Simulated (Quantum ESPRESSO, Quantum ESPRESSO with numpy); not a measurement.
# Carriers in Rb3SeF (invented, antiperovskite type), part 2 of 2

How do electrons and holes move in Rb3SeF (invented, antiperovskite type)? Find the band edges, their curvature and the transport coefficients against doping.

Quantum ESPRESSO 7.5; DFT PBEsol, scalar-relativistic, plane waves, GBRV ultrasoft pseudopotentials.

So far. Step 6 (Bands along a path): On this path the gap is direct, 1.59 eV, with the valence top at Γ and the conduction bottom at Γ. Step 7 (Curvature at the band edges): The refined gap is 1.592 eV, within a few meV of the value on the ground-state mesh. The valence top is threefold here, which spin–orbit coupling would split.

### 8. Boltzmann transport at constant relaxation time

The bands are interpolated by star functions and summed on a fine mesh. With rigid bands and one relaxation time τ, the Seebeck coefficient is free of τ and the conductivities scale with it.

This step: DFT PBEsol, scalar-relativistic, plane waves, GBRV ultrasoft pseudopotentials (Quantum ESPRESSO with numpy post-processing).

Numbers from this step:

| Property | Result |
| --- | --- |
| hole density-of-states mass at 300 K | 4.39 m_e, all valleys |
| electron density-of-states mass at 300 K | 0.522 m_e, all valleys; rough where light |
| gap used | 1.592 eV |

Rigid bands, constant relaxation time; rows that the mesh does not resolve are left out; x, y and z agree. Transport, by row, the first 40 of 48 rows:

```
T (K)  doping (cm^-3, + holes)  mu - E_VBM (eV)  S x (uV/K)  sigma/tau x (1/(Ω m s))  kappa_e/tau x (W/(m K s))  S² sigma/tau x (W/(m K² s))  R_H, B along z (cm³/C)  Lorenz number (1e-8 V²/K²)  conductivity mass (m_e)  minority/majority carriers  mean S with tau ~ 1/DOS (uV/K)
  300                 -1.00e21            2.206       -18.8                  4.01e19                    2.92e14                      1.42e10                -0.00616                        2.43                    0.703                    2.00e-38                            -9.9
  300                 -3.00e20            1.898       -33.4                  1.45e19                    1.04e14                      1.61e10                 -0.0207                        2.38                    0.584                    1.00e-32                           -13.5
  300                 -1.00e20            1.741       -66.5                  5.39e18                    3.61e13                      2.38e10                 -0.0624                        2.23                    0.523                    1.30e-29                           -41.7
  300                 -3.00e19            1.651      -133.7                  1.66e18                    1.01e13                      2.97e10                  -0.208                        2.02                    0.508                    1.40e-27                          -100.6
  300                 -1.00e19            1.604      -215.5                  5.53e17                    3.15e12                      2.57e10                  -0.624                         1.9                    0.509                    2.60e-26                          -176.5
  300                 -3.00e18            1.566      -314.3                  1.65e17                    9.16e11                      1.63e10                   -2.08                        1.85                    0.511                    3.80e-25                          -272.3
  300                 -1.00e18            1.535      -407.5                  5.51e16                    3.02e11                       9.15e9                   -6.26                        1.83                    0.512                    3.70e-24                          -364.6
  300                 -1.00e17            1.475      -605.3                  5.51e15                    3.01e10                       2.02e9                   -62.6                        1.82                    0.512                    3.80e-22                          -561.9
  300                  1.00e17           0.2002       899.9                  2.40e15                    1.44e10                       1.95e9                    23.4                           2                     1.17                    3.90e-22                           827.6
  300                  1.00e18           0.1406       701.6                  2.40e16                    1.44e11                      1.18e10                    2.34                           2                     1.17                    3.90e-24                           629.2
  300                  3.00e18           0.1121         607                  7.22e16                    4.34e11                      2.66e10                   0.778                           2                     1.17                    4.30e-25                           534.6
  300                  1.00e19           0.0807       503.5                  2.41e17                    1.45e12                      6.10e10                   0.231                           2                     1.17                    3.80e-26                           431.2
  300                  3.00e19           0.0515       409.5                  7.24e17                    4.35e12                      1.22e11                   0.075                           2                     1.17                    4.10e-27                           337.3
  300                  1.00e20           0.0177       308.5                  2.43e18                    1.46e13                      2.32e11                  0.0204                           2                     1.16                    3.30e-28                           236.8
  300                  3.00e20          -0.0176       221.2                  7.39e18                    4.39e13                      3.62e11                 0.00517                        1.98                     1.14                    2.80e-29                             153
  300                  1.00e21           -0.068       136.8                  2.44e19                    1.39e14                      4.56e11                 6.19e-4                        1.91                     1.16                    1.20e-30                            93.2
  600                 -1.00e21            2.202       -37.1                  4.00e19                    5.77e14                      5.52e10                -0.00618                         2.4                    0.704                    2.40e-19                             -18
  600                 -3.00e20            1.889       -66.6                  1.42e19                    1.94e14                      6.30e10                 -0.0207                        2.28                    0.595                    3.30e-16                           -32.6
  600                 -1.00e20            1.726      -121.5                  5.22e18                    6.39e13                      7.71e10                 -0.0626                        2.04                     0.54                    2.30e-14                           -82.5
  600                 -3.00e19            1.619        -208                  1.61e18                    1.82e13                      6.98e10                  -0.208                        1.88                    0.524                    6.10e-13                            -165
  600                 -1.00e19            1.549      -297.4                  5.42e17                    5.91e12                      4.79e10                  -0.625                        1.82                     0.52                    7.20e-12                          -252.5
  600                 -3.00e18            1.482      -399.3                  1.63e17                    1.75e12                      2.59e10                   -2.08                         1.8                     0.52                    8.80e-11                          -353.6
  600                 -1.00e18            1.424      -493.4                  5.43e16                    5.83e11                      1.32e10                   -6.25                        1.79                    0.519                    8.10e-10                          -447.4
  600                 -1.00e17            1.304      -691.6                  5.43e15                    5.82e10                       2.60e9                   -62.5                        1.79                    0.519                     8.20e-8                          -645.5
  600                  1.00e17           0.4605         981                  2.31e15                    1.94e10                       2.23e9                    10.2                         1.4                     1.22                     8.20e-8                           946.5
  600                  1.00e18           0.3414       782.5                  2.31e16                    1.94e11                      1.42e10                    1.02                         1.4                     1.22                    8.20e-10                           748.1
  600                  3.00e18           0.2846       687.9                  6.94e16                    5.82e11                      3.29e10                   0.341                         1.4                     1.22                    9.10e-11                           653.5
  600                  1.00e19           0.2222       584.2                  2.31e17                    1.94e12                      7.90e10                   0.102                         1.4                     1.22                    8.20e-12                             550
  600                  3.00e19           0.1649       489.6                  6.94e17                    5.82e12                      1.66e11                  0.0335                         1.4                     1.22                    9.00e-13                             456
  600                  1.00e20           0.1012       386.3                  2.31e18                    1.94e13                      3.45e11                 0.00966                         1.4                     1.22                    7.90e-14                           354.5
  600                  3.00e20           0.0401       292.7                  6.90e18                    5.77e13                      5.91e11                 0.00289                        1.39                     1.22                    8.10e-15                           266.3
  600                  1.00e21          -0.0365       191.8                  2.26e19                    1.89e14                      8.30e11                 6.49e-4                         1.4                     1.25                    5.50e-16                           182.4
  900                 -1.00e21            2.194       -54.8                  3.99e19                    8.40e14                      1.20e11                 -0.0062                        2.34                    0.707                    7.10e-13                           -26.4
  900                 -3.00e20            1.874         -98                  1.39e19                    2.73e14                      1.33e11                 -0.0208                        2.18                    0.608                    1.50e-10                           -54.4
  900                 -1.00e20              1.7      -164.6                  5.02e18                    8.92e13                      1.36e11                 -0.0627                        1.97                    0.561                     4.20e-9                          -117.2
  900                 -3.00e19             1.57      -257.3                  1.55e18                    2.59e13                      1.03e11                  -0.209                        1.86                    0.545                     7.30e-8                          -208.1
  900                 -1.00e19            1.474      -348.8                  5.21e17                    8.54e12                      6.34e10                  -0.627                        1.82                     0.54                     7.60e-7                          -298.8
  900                 -3.00e18            1.377      -451.4                  1.57e17                    2.55e12                      3.19e10                   -2.09                        1.81                    0.539                     8.90e-6                          -401.1
  900                 -1.00e18            1.291      -545.6                  5.23e16                    8.55e11                      1.56e10                   -6.27                        1.82                    0.539                     8.10e-5                          -495.3
  900                 -1.00e17            1.112      -736.2                  5.29e15                    1.59e11                       2.87e9                   -61.7                        3.33                    0.537                       0.008                          -692.6
```

Mean of the diagonal. The Seebeck coefficient by p-type doping:

| p-type doping (cm^-3) | 300 K (μV/K) | 600 K (μV/K) | 900 K (μV/K) |
| --- | --- | --- | --- |
| 1.0e17 | 900 | 981 | 968 |
| 1.0e18 | 702 | 782 | 811 |
| 3.0e18 | 607 | 688 | 717 |
| 1.0e19 | 504 | 584 | 613 |
| 3.0e19 | 410 | 490 | 518 |
| 1.0e20 | 308 | 386 | 415 |
| 3.0e20 | 221 | 293 | 320 |
| 1.0e21 | 137 | 192 | 215 |

The density of states has structure finer than the step of the table below, so its rows give means over 0.2 eV, whole bins alone (the curve runs from -1.5 to 3.08 eV). Peaks (eV: height): -0.62: 122.

The density of states by energy, zero at the valence-band maximum; means over each step:

```csv
energy (eV),density of states (states/eV/cell)
-1.2,0
-1.0,5.51
-0.8,8.25
-0.6,32.0
-0.4,4.76
-0.2,7.47
0.0,2.01
0.2,0
0.4,0
0.6,0
0.8,0
1.0,0
1.2,0
1.4,0
1.6,0.0767
1.8,0.314
2.0,0.537
2.2,0.758
2.4,0.961
2.6,1.16
2.8,1.33
```

Settings: bands on 8×8×8 points, 274 star functions (5 a point), sums on 55×55×55; no shift of the gap.

The thermal density-of-states mass of electrons, 0.52 mₑ, agrees with 0.47 mₑ from the curvature and the valley count.

### 9. What came out

| Property | Result |
| --- | --- |
| gap | 1.592 eV, direct |
| valence-band maximum | Γ |
| conduction-band minimum | Γ |
| electron masses (mₑ) | 0.47, 0.47, 0.47 |
| hole masses along [100], from the top branch down (mₑ) | 4.05, 4.05, 0.335 |
| hole masses along [111], from the top branch down (mₑ) | 0.957, 0.957, 0.722 |
| Seebeck coefficient at 300 K, n-type 1e19 cm⁻³ (x, y, z) | -216, -216, -216 µV/K |
| Seebeck coefficient at 300 K, p-type 1e19 cm⁻³ (x, y, z) | 504, 504, 504 µV/K |

In words: Rb3SeF (invented, antiperovskite type) has a direct gap of 1.59 eV at this level, from Γ to Γ, with conductivity masses of 0.47 mₑ (from the curvature) for electrons and 1.2 mₑ (thermal average) for holes. The conduction valley is nearly isotropic. The valence top is 3-fold degenerate, so holes have several branches whose masses depend on direction. Spin–orbit coupling, left out here, would split a branch off, which lowers the hole density of states and the p-type Seebeck coefficient. At 1e20 cm⁻³ and 300 K the power factor over τ is larger for holes, by a factor of 9.7; equal relaxation times are assumed, which favours heavy bands. Between 1e17 and 1e18 cm⁻³ the Seebeck coefficient of holes falls by 198 µV/K, the (k/e) ln 10 = 198 µV/K a decade of a non-degenerate gas. Semilocal functionals usually give gaps that are too small, and light masses that are too light along with them. Spin–orbit coupling is left out, which can shift and split bands of the heavier elements. The structure was built on a prototype and is not known to exist; its stability against other structures was not tested. A zone-centre mode is imaginary: this structure is unstable and would distort.

Measured cost of this study's runs, whether or not they are used above (Quantum ESPRESSO's pw.x, PBEsol, Rb3SeF, 5 atoms, cutoff 45 Ry), all on 4 MPI ranks of Arm Neoverse V2, shared host:

| run | k-mesh | dense mesh | runs | wall time |
| --- | --- | --- | --- | --- |
| SCF | 4×4×4 | – | 2 | 22 to 25 s each |
| cell relaxation | 4×4×4 | – | 1 | 4.2 min |
| states at fixed density | 8×8×8 | 8×8×8 | 1 | 40 s |
| bands at fixed density | – | – | 2 | 58 s to 2.4 min each |

Each time is that of one step. Some steps read the files of earlier runs, which need not all be listed here.

[Launcher and loader lines and one remark on files are left out of these logs.]

[Logs are printed without paths, hosts, clocks, repeated set-up lines and the standing remarks that a program may print on its own settings, such as how far it seeks lower states.]

[Hosts, paths, dates, database ids (printed as entryN), source tags and the programs' standing remarks are cut or masked in the printed files.]
